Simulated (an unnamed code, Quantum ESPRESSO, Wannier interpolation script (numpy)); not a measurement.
# 1 ML Ni on Rh(001), 1 substrate layers: anomalous Hall and Nernst conductivities from Wannier functions, part 2 of 3

How large a transverse current does the Berry curvature of 1 ML Ni on Rh(001), 1 substrate layers drive, and how does it follow the filling?

unnamed code; PBE, plane waves, spinors with spin–orbit coupling; Wannier interpolation.

So far. Step 2 (Self-consistent run): The run ends ferromagnetic, in the typed pattern.

### 4. Sums over the zone

Level of this step: Wannier interpolation of PBE plane-wave DFT on spinors with spin-orbit coupling, norm-conserving fully relativistic potentials; rigid bands, intrinsic parts; majority spin along the axis (Wannier interpolation script (numpy)).

Now the model is summed over the zone. Several meshes show the convergence; the finer ones use the symmetry of the state to skip equivalent points.

A script picks the subspace from the projections, lowers the spread by a short descent, and takes spin and orbital operators from the orthonormalised projections. Pairs of states closer than 0.02 eV are damped in the spin and orbital sums (the key broadening serves the optics alone). Meshes are rounded to multiples of the Wannier mesh, and the results are averaged over the point group, which imposes its zeros and equalities. The tops of the windows are set anew from the energies on the Wannier mesh. The cell holds 15.8 Å along the normal, vacuum included. Logs give S/cm of that cell; tables and results give the sheet's conductance, and components with a current or field along the normal have no meaning. The axis is that of the majority spin, which the programs print as a positive magnetization.

berry.in

```
seed = w
model = projections
fermi_energy = 0.82050
temperature = 200
threads = 2
electrons = 19
moments = 0.000 -0.000 0.783  0.000 -0.000 0.846
meshes = 60 60 1  130 130 1  195 195 1
reduce_mesh = true
outer_window = -5.5 38.64
frozen_window = -5.5 3.82
subspace_iterations = 15
spread_steps = 150
start = atomic
broadening = 0.05
plane = -0.5 -0.5 -0.0  1 0 0  0 1 0
plane_points = 61
node_window = 0.2
node_mesh = 14
tight_binding_limit = true
bands_file = bands.tsv
path = 0 0 0  0 0.5 0  0.5 0.5 0  0 0 0
check_window = 1.5
```

Started as:

```sh
$ python berry.py berry.in
```

Log:

```text
Wannier interpolation of Berry-phase quantities

 bands 160, functions 36, k-points 25 (5 5 1), neighbours 6
 states in the outer window: 126 to 143; frozen: 22 to 26
 subspace: Omega_I = 27.1018 A^2 after 15 iterations; least singular value of the projections 6.17e-02; spread descent 59 steps; share on the trial orbitals 0.9609
 total spread 37.3777 A^2
   n      centre (A)                     spread (A^2)
   1    0.0000    0.0000    7.6264     1.4150
   2    0.0000    0.0000    7.6378     1.4297
   3    0.0000    0.0000    5.7628     1.2208
   4    0.0000    0.0000    5.7543     1.2472
   5    0.0000    0.0000    6.5770     1.6195
   6    0.0000    0.0000    6.5774     1.6356
[...]
sums are averaged over 8 operations of the point group (4 with time reversal)
 Fermi level of the model for 19 electrons at 200 K: 0.8013 eV (-19 meV from the typed one)

 bands on the path within 1.5 eV of the Fermi level: miss against the run's own, r.m.s. 9.9 meV, largest 82 meV (1105 levels)
 model ready after 8 s

 anomalous Hall conductivity at the Fermi level (S/cm)
   mesh            T = 0: yz          zx          xy    |  T: yz          zx          xy       seconds   points summed
   60   60    1          0.0         0.0      -680.8  |         0.0         0.0      -628.9       4.6      3600
  130  130    1          0.0         0.0      -567.1  |         0.0         0.0      -682.3       3.4      2625
  195  195    1          0.0         0.0      -645.9  |         0.0         0.0      -680.7       6.7      5250
 mesh 60 60 1: spin Hall z:xy x:yz y:zx    -135.7       0.2      21.6; orbital     904.7    -380.5     244.0; Nernst   0.000   0.000  -1.146
 mesh 130 130 1: spin Hall z:xy x:yz y:zx    -149.0       0.0      19.9; orbital     905.3    -380.8     245.8; Nernst   0.000   0.000  -0.878
 mesh 195 195 1: spin Hall z:xy x:yz y:zx    -148.1       0.1      20.5; orbital     907.1    -380.8     247.1; Nernst   0.000   0.000  -1.052
 without the off-diagonal position elements, mesh 130 130 1, at T:         0.0         0.0      -679.2
 largest part removed by the averaging on the shifted mesh 60 60 1 (noise of model and mesh): ahc 0, shc 31, ohc 51

 at the Fermi level, T = 200 K: states below 19.000, density of states 4.224 /eV a cell
 anomalous Nernst conductivity yz zx xy (A/(m K)):     0.000     0.000    -1.052
 plasma energies xx yy zz (eV):    2.898    2.898    0.000
 spin moment of the model (muB):    0.000    0.000    1.867
 orbital moment about the atoms (muB):   0.0000   0.0000   0.1610
 spin Hall conductivity ((hbar/e) S/cm); rows current, columns field
   x         0.0        0.0        0.0
             0.0        0.0        0.1
             0.0      -20.5        0.0
   y         0.0        0.0       -0.1
             0.0        0.0        0.0
            20.5        0.0        0.0
   z         0.0     -148.1        0.0
           148.1        0.0        0.0
             0.0        0.0        0.0
 orbital (atom-centred) Hall conductivity ((hbar/e) S/cm); rows current, columns field
   x         0.0        0.0        0.0
             0.0        0.0     -380.8
             0.0     -247.1        0.0
   y         0.0        0.0      380.8
             0.0        0.0        0.0
           247.1        0.0        0.0
   z         0.0      907.1        0.0
          -907.1        0.0        0.0
             0.0        0.0        0.0
 Berry curvature dipole D_ab:   0.0000   0.0124   0.0000  -0.0124   0.0000   0.0000   0.0000   0.0000   0.0000

[...]
curvature map on 61 x 61 points: largest |Omega| x y z (A^2)       23.0       23.0      362.9

 touching points of neighbouring bands within 0.2 eV: 0 found (1 s; the search isn't exhaustive)
    k (fractional)              lower band  E-EF (eV)  Chern number

 done after 28 s
```

Elapsed: 29 s, on 2 threads of Arm Neoverse V2, shared host; peak memory 0.34 GiB.

The model follows the run's bands within 1.5 eV of the Fermi energy to 9.9 meV r.m.s. and 82 meV at worst, inside the 50 and 400 meV that were set as limits.

Wannier model against the run's bands. The electronic bands at the labelled points (eV, zero at the Fermi level of the self-consistent run; # counts the bands kept):

```csv
point,#16,#17,#18,#19,#20,#21,#22,#23
Γ,-0.58,-0.55,-0.32,-0.24,-0.16,0.05,0.47,0.63
0.53 of the way,-0.84,-0.75,-0.54,-0.25,-0.17,0.35,0.66,0.76
X,-0.76,-0.61,-0.19,0.28,0.65,1.15,1.51,2.04
0.53 of the way,-0.43,-0.26,-0.21,0.02,0.38,3.14,3.42,3.78
M,-0.06,0.24,0.50,1.32,1.83,4.92,5.00,5.06
0.53 of the way,-1.02,-0.68,-0.50,-0.47,-0.31,0.08,0.38,1.98
Γ,-0.58,-0.55,-0.32,-0.24,-0.16,0.05,0.47,0.63
```

The same for DFT:

```csv
point,#16,#17,#18,#19,#20,#21,#22,#23
Γ,-0.58,-0.55,-0.32,-0.24,-0.16,0.05,0.47,0.63
X,-0.76,-0.61,-0.19,0.28,0.65,1.18,1.54,2.01
M,-0.05,0.26,0.51,1.33,1.85,4.70,4.78,4.85
Γ,-0.58,-0.55,-0.32,-0.24,-0.16,0.05,0.47,0.63
```

On the meshes from coarse to fine the Hall conductance at 200 K reads -2.557, -2.774 and -2.767 e²/h. The last step changes it by under 1 %, so at the Fermi energy the sum has settled for this model.

On the meshes from coarse to fine the spin Hall component z:xy at 200 K reads -0.552, -0.606 and -0.602 (hbar/e) e²/h. The last step changes it by under 1 %, so at the Fermi energy the sum has settled for this model.

T = 200 K, mesh [195, 195, 1]. Table of anomalous Hall conductivity, xy by shift of the Fermi energy, zero at the neutral filling:

```csv
shift of the Fermi energy (eV),"anomalous Hall conductivity, xy (e²/h)"
-1.50,0.844
-1.35,-1.69
-1.20,-0.516
-1.05,3.10
-0.95,1.86
-0.80,5.64
-0.65,-1.28
-0.50,-2.14
-0.35,-3.38
-0.20,-3.43
-0.05,-3.37
0.00,-2.77
0.05,-2.31
0.20,0.896
0.35,2.99
0.50,4.72
0.65,1.4
0.80,0.761
0.95,0.285
1.05,0.197
1.20,0.133
1.35,0.097
1.50,0.073
```

T = 200 K, mesh [195, 195, 1]. The spin Hall conductivity, z:xy by shift of the Fermi energy, zero at the neutral filling:

```
shift of the Fermi energy (eV)  spin Hall conductivity, z:xy ((hbar/e) e²/h)
                         -1.50                                         0.124
                         -1.35                                        -0.843
                         -1.20                                        -0.174
                         -1.05                                        -0.415
                         -0.95                                        -0.874
                         -0.80                                         -0.64
                         -0.65                                         0.594
                         -0.50                                          1.37
                         -0.35                                         0.822
                         -0.20                                         0.427
                         -0.05                                        -0.483
                          0.00                                        -0.602
                          0.05                                        -0.682
                          0.20                                         0.266
                          0.35                                          1.21
                          0.50                                          1.18
                          0.65                                          0.68
                          0.80                                         0.448
                          0.95                                         0.243
                          1.05                                         0.195
                          1.20                                         0.152
                          1.35                                         0.126
                          1.50                                         0.106
```

Sign(Ω) log10(1 + |Ω|/Å²), Ω along z of the filled states over k along [1.0, 0.0, 0.0] and k along [0.0, 1.0, 0.0].

Ten even steps from '0' (-1.12) to '9' (1.39), each cell a mean:
```
445679875555556655555578976554
556789876665567766566678987655
678777667765667766667766777876
798776666665544445665666667897
998767644455533346654346767899
676666444435444444534433566676
556774444554344544565444477655
666666435433333343334534566666
555547455320245674023444645555
556644444333322334323344446655
667744444525323334845444347765
667744444537333335955444347765
556644444346433345643444446655
556658455430168983023454745555
566766435532234543234534566665
557774444553345543455443377655
676665334434444444534433566776
998667643445433335544335666899
798766666554444444555666667897
678777667765667766567766777876
556789875665567765566678987655
445679874555556655555578976554
```
Columns: k along [1.0, 0.0, 0.0] from -0.5 to 0.5; rows upwards: k along [0.0, 1.0, 0.0] from -0.5 to 0.5.

### 5. A second gauge

The Hall conductivity doesn't hang on the choice of functions if both span the same states, so a second set is a check.

berry.in

```
seed = w
model = tb_file
fermi_energy = 0.82050
temperature = 200
threads = 2
electrons = 19
moments = 0.000 -0.000 0.783  0.000 -0.000 0.846
meshes = 60 60 1  130 130 1
all_quantities = false
reduce_mesh = true
bands_file = bands.tsv
path = 0 0 0  0 0.5 0  0.5 0.5 0  0 0 0
check_window = 1.5
```

Started as:

```sh
$ python berry.py berry.in
```

Log:

```text
Wannier interpolation of Berry-phase quantities

 model read from w_tb: 36 functions, 49 lattice vectors, mesh 5 5 1
 total spread 28.5150 A^2
   n      centre (A)                     spread (A^2)
   1    0.2102    0.2689    8.0490     1.1842
   2   -0.2102   -0.2689    8.0490     1.1841
   3    0.0326    0.1545    5.3235     1.1264
   4   -0.0326   -0.1545    5.3235     1.1264
   5   -0.0090   -0.0061    6.9816     0.7618
   6    1.3397   -0.1614    6.5714     1.0507
[...]
sums are averaged over 8 operations of the point group (4 with time reversal)
 Fermi level of the model for 19 electrons at 200 K: 0.8071 eV (-13 meV from the typed one)

 bands on the path within 1.5 eV of the Fermi level: miss against the run's own, r.m.s. 13.2 meV, largest 117 meV (1102 levels)
 model ready after 1 s

 anomalous Hall conductivity at the Fermi level (S/cm)
   mesh            T = 0: yz          zx          xy    |  T: yz          zx          xy       seconds   points summed
   60   60    1          0.0         0.0      -628.7  |         0.0         0.0      -636.0       1.8      3600
  130  130    1          0.0         0.0      -572.4  |         0.0         0.0      -635.9       1.3      2625
 largest part removed by the averaging on the shifted mesh 60 60 1 (noise of model and mesh): ahc 0

 at the Fermi level, T = 200 K: states below 19.002, density of states 4.275 /eV a cell
 anomalous Nernst conductivity yz zx xy (A/(m K)):     0.000     0.000    -1.306

[...]
done after 4 s
```

It took 4.2 s on 2 threads; peak memory 0.12 GiB; 7.6 s of CPU time.

Numbers from this step:

- miss along the path near the Fermi energy, r.m.s.: 0.01321 eV
- total spread: 28.52 Å²

On the same mesh the Hall value goes from -2.77 to -2.59 e²/h, a change of 6.8 %. The Nernst value goes from -1.4 to -2.1 nA/K.

### 6. A changed input

This run tests a mistake that is easy to make.

berry.in

```
seed = w
model = projections
fermi_energy = 0.82050
temperature = 200
threads = 2
electrons = 19
moments = 0.000 -0.000 0.783  0.000 -0.000 0.846
meshes = 60 60 1  130 130 1
reduce_mesh = true
outer_window = -5.5 38.64
subspace_iterations = 15
spread_steps = 150
start = atomic
broadening = 0.05
frozen_window = -5.5 13.49
bands_file = bands.tsv
path = 0 0 0  0 0.5 0  0.5 0.5 0  0 0 0
check_window = 1.5
```

Started as:

```sh
$ python berry.py berry.in
```

Log:

```text
Wannier interpolation of Berry-phase quantities

 bands 160, functions 36, k-points 25 (5 5 1), neighbours 6
 states in the outer window: 126 to 143; frozen: 38 to 44
 Error: more frozen states than functions at some k-point
```

The job ended after 1.4 s (2 threads; peak memory 0.34 GiB).

The run ended with an error.

The program's message: “Error: more frozen states than functions at some k-point”

The change that led to it: frozen_window = "-5.5 13.49".

Every frozen state needs a function of its own, and at some k-point this window holds more states than there are functions. The top of the frozen window has to come down.

[end of part 2 of 3]

[Logs and program files are shortened in this print: banners, set-up blocks, solver, clock and traceback lines can be left out without a mark of their own.]

[Logs are printed without paths, hosts, clocks, repeated set-up lines and the standing remarks that a program may print on its own settings, such as how far it seeks lower states.]

[Hosts, paths, dates, database ids (printed as entryN), source tags and the programs' standing remarks are cut or masked in the printed files.]

[Where a cell is said to come from a database of computed structures, the database is the Materials Project.]

[Lattice constants of own cells that a recipe calls measured were typed without a cited source.]

[This study's Quantum ESPRESSO runs used version 7.5.]
